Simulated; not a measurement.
# Cu(111) / 2 layers Ni(111) / Cu(111): conductance against the energy step, part 2 of 2

Wanted: the least effort in the energy step that serves for the transmission of Cu(111) / 2 layers Ni(111) / Cu(111).

unnamed code; plane-wave DFT, PBE, PAW files, collinear spin; ballistic transport by layer matching (Landauer), zero bias.

So far, junction conductance per cell (G₀): step 2 (rung 1) 0.573. Also lead conductance per cell (G₀): step 2 0.789.

### 4. Rung 3

This rung of a ladder sets the energy step to 0.013 eV.

input.yaml

```yaml
crystal:
  lattice:
    - [2.5561627297, 0.0, 0.0]
    - [-1.2780813649, 2.2137018601, 0.0]
    - [0.0, 0.0, 24.7379448128]
  atoms:
    - { symbol: Cu, position: [0.0, 0.0, 0.0421841455] }
    - { symbol: Cu, position: [0.3333333333, 0.6666666667, 0.1265524366] }
    - { symbol: Cu, position: [0.6666666667, 0.3333333333, 0.2109207277] }
    - { symbol: Cu, position: [0.0, 0.0, 0.2952890188] }
    - { symbol: Ni, position: [0.3333333333, 0.6666666667, 0.3765524366], spin: 1.0 }
    - { symbol: Ni, position: [0.6666666667, 0.3333333333, 0.4547109812], spin: 1.0 }
    - { symbol: Cu, position: [0.0, 0.0, 0.535974399] }
    - { symbol: Cu, position: [0.3333333333, 0.6666666667, 0.6203426901] }
    - { symbol: Cu, position: [0.6666666667, 0.3333333333, 0.7047109812] }
    - { symbol: Cu, position: [0.0, 0.0, 0.7890792723] }
    - { symbol: Cu, position: [0.3333333333, 0.6666666667, 0.8734475634] }
    - { symbol: Cu, position: [0.6666666667, 0.3333333333, 0.9578158545] }
magnetization:
  spin_polarized: true
kpoints:
  mp_grid: { grid: [14, 14, 1] }
hamiltonian:
  xc: pbe
scf:
  occupations: { method: fermi_dirac, width: 0.1 }
output:
  transmission:
    leads: [[0, 1]]
    kmesh: [22, 22]
    e_range: [-0.27, 0.27]
    de: 0.013
```

The run is started by

```
$ dft run input.yaml --threads 4 --pin off --max-ram 8192MiB --backend cpu --events-out ev --progress --plain --runs-dir out
```

Numbers of over 12 decimals in the logs are rounded to 6 here.

Output:

```text
[...]
Crystal: 12 atoms, lattice volume = 139.982 Å³
Basis set: ecut = 420 eV, 2789 PW (Γ)
Bands: 137, of which v1, the nominal top of the filled ones, is band 113 counted from 1 (112 counted from 0)
Symmetry: 12 space group operations
[...]
k-points: 24 of 196
[...]
Starting moments: Σ|m| = 2 μB on 2 of 12 sites
[...]
points     : 52, standing for a mesh of 22 x 22
[...]
filled         : 4.7 meV under the level at which it is neutral
    channels       : 7.871901e-1 up, 7.871901e-1 down
[...]
slowest decay  : 0.0484 /Å at (0.0909, 0.0000)
  junction   : crystal 0 to crystal 0, -1.39 to 21.26 Å
    transmission   : 6.363540e-1 up, 5.249042e-1 down
[...]
resistance     : 3.1025e-4 Ω µm² beyond half of each lead's own
[key lines of the parts left out:]
SCF converged after 24 iterations
Magnetization: 0.7625 μB (113.3813 up, 112.6187 down)
Free energy (F): -77931.175408 eV
Fermi energy:    16.931128 eV
```

Wall time 1.9 min (4 threads of Arm Neoverse V1, shared host); peak memory 1.2 GiB; 7.1 min of CPU time.

This step gave:

* junction conductance per cell: 0.5733 G₀
* estimated errors of the junction's conductance: 0, 0, 2.8, 1.6, 0.1 % (energy step, band edges, k-mesh, leads' steps, distance from neutral)
* area resistance that the stack adds (contact term taken off, spin by spin): 0.3102 fΩ m²

The conductance of the junction is 7.8e14 S/m², 0.0038 % over the 7.8e14 S/m² of the last finished run, within the error estimates, leads' steps apart, of 2.8 and 2.8 %.

### 5. Rung 4

This rung of a ladder sets the energy step to 0.0065 eV.

Changes to input.yaml since step 4:

```diff
@@ -31,2 +31,2 @@
     e_range: [-0.27, 0.27]
-    de: 0.013
+    de: 0.0065
```

Output:

```text
[...]
Crystal: 12 atoms, lattice volume = 139.982 Å³
Basis set: ecut = 420 eV, 2789 PW (Γ)
Bands: 137, of which v1, the nominal top of the filled ones, is band 113 counted from 1 (112 counted from 0)
Symmetry: 12 space group operations
[...]
k-points: 24 of 196
[...]
Starting moments: Σ|m| = 2 μB on 2 of 12 sites
[...]
points     : 52, standing for a mesh of 22 x 22
[...]
filled         : 4.6 meV under the level at which it is neutral
    channels       : 7.871901e-1 up, 7.871901e-1 down
[...]
slowest decay  : 0.0484 /Å at (0.0909, 0.0000)
  junction   : crystal 0 to crystal 0, -1.39 to 21.26 Å
    transmission   : 6.363540e-1 up, 5.249042e-1 down
[...]
resistance     : 3.1026e-4 Ω µm² beyond half of each lead's own
[key lines of the parts left out:]
SCF converged after 24 iterations
Magnetization: 0.7625 μB (113.3813 up, 112.6187 down)
Free energy (F): -77931.175408 eV
Fermi energy:    16.931128 eV
```

Elapsed: 2.7 min, on 4 threads; peak memory 1.2 GiB.

Numbers from this step:

```yaml
junction_conductance_per_cell: 0.5732 G₀
area_resistance_that_the_stack_adds_contact_term_taken_off_spin_by_spin: 0.3103 fΩ m²
```

The conductance of the junction is 7.8e14 S/m², 0.0025 % under the 7.8e14 S/m² of the last finished run, within the error estimates, leads' steps apart, of 2.8 and 2.8 %.

### 6. The ladder

Times are for 4 threads of Arm Neoverse V1, shared host. The runs compared:

```
no.  rung (eV)  conductance of the junction (S/m²)  area resistance that the stack adds (contact term taken off, spin by spin) (fΩ m²)     time  memory (GiB)
  1     0.0065                             7.85e14                                                                              0.3103  2.7 min           1.2
  2      0.013                             7.85e14                                                                              0.3102  1.9 min           1.2
  3      0.026                             7.85e14                                                                              0.3103     86 s           1.2
  4      0.038                             7.85e14                                                                              0.3103     79 s           1.2
```

The runs together, line t_junction_0_up. The t_junction_0_up by energy, zero at the Fermi level:

```
energy (eV)  0.0065  0.013  0.026  0.038
   -0.25050   0.591  0.591  0.591  0.590
   -0.22450   0.597  0.597  0.597  0.596
   -0.19850   0.599  0.599  0.599  0.599
   -0.17250   0.596  0.596  0.596  0.595
   -0.15300   0.591  0.591  0.591  0.592
   -0.12700   0.589  0.589  0.592  0.593
   -0.10100   0.607  0.607  0.606  0.606
   -0.07500   0.624  0.624  0.622  0.623
   -0.04900   0.631  0.631  0.631  0.630
   -0.02300   0.635  0.635  0.635  0.634
    0.00300   0.636  0.636  0.636  0.636
    0.02250   0.637  0.637  0.637  0.637
    0.04850   0.639  0.639  0.639  0.639
    0.07450   0.642  0.642  0.642  0.642
    0.10050   0.644  0.644  0.644  0.643
    0.12650   0.644  0.644  0.644  0.644
    0.15250   0.644  0.644  0.644  0.644
    0.17200   0.643  0.643  0.643  0.643
    0.19800   0.643  0.643  0.643  0.643
    0.22400   0.644  0.644  0.644  0.644
    0.25000   0.646  0.646  0.646  0.647
```

### 7. Results

```yaml
conductance_energy_step_0p038: 0.7849×10¹⁵ S/m²
conductance_energy_step_0p026: 0.7849×10¹⁵ S/m²
conductance_energy_step_0p013: 0.7849×10¹⁵ S/m²
conductance_energy_step_0p0065: 0.7849×10¹⁵ S/m²
```

In words: Over the ladder the conductance spans 0.010 %. Distance from the last rung (0.0065, 2.7 min): 0.038: 0.0076 % in 79 s; 0.026: 0.0013 % in 86 s; 0.013: 0.0025 % in 1.9 min. From 0.038 on, every rung lies within 2 % of the last, at 49 % of its time. The area resistance, a difference of two terms and so more sensitive, spans 0.310 to 0.310 fΩ m² over the rungs at advised settings. The last rung is a reference, not a proven limit, and errors from the settings that all rungs share don't show in this ladder. One magnetic start was tried, and the two spins conduct in parallel without mixing. Ni(111) is stretched by 2.6 % in plane to fit Cu(111), at its own atomic volume.

[Logs are printed without paths, hosts, clocks, repeated set-up lines and the standing remarks that a program may print on its own settings, such as how far it seeks lower states.]

[Hosts, paths, dates, database ids (printed as entryN), source tags and the programs' standing remarks are cut or masked in the printed files.]
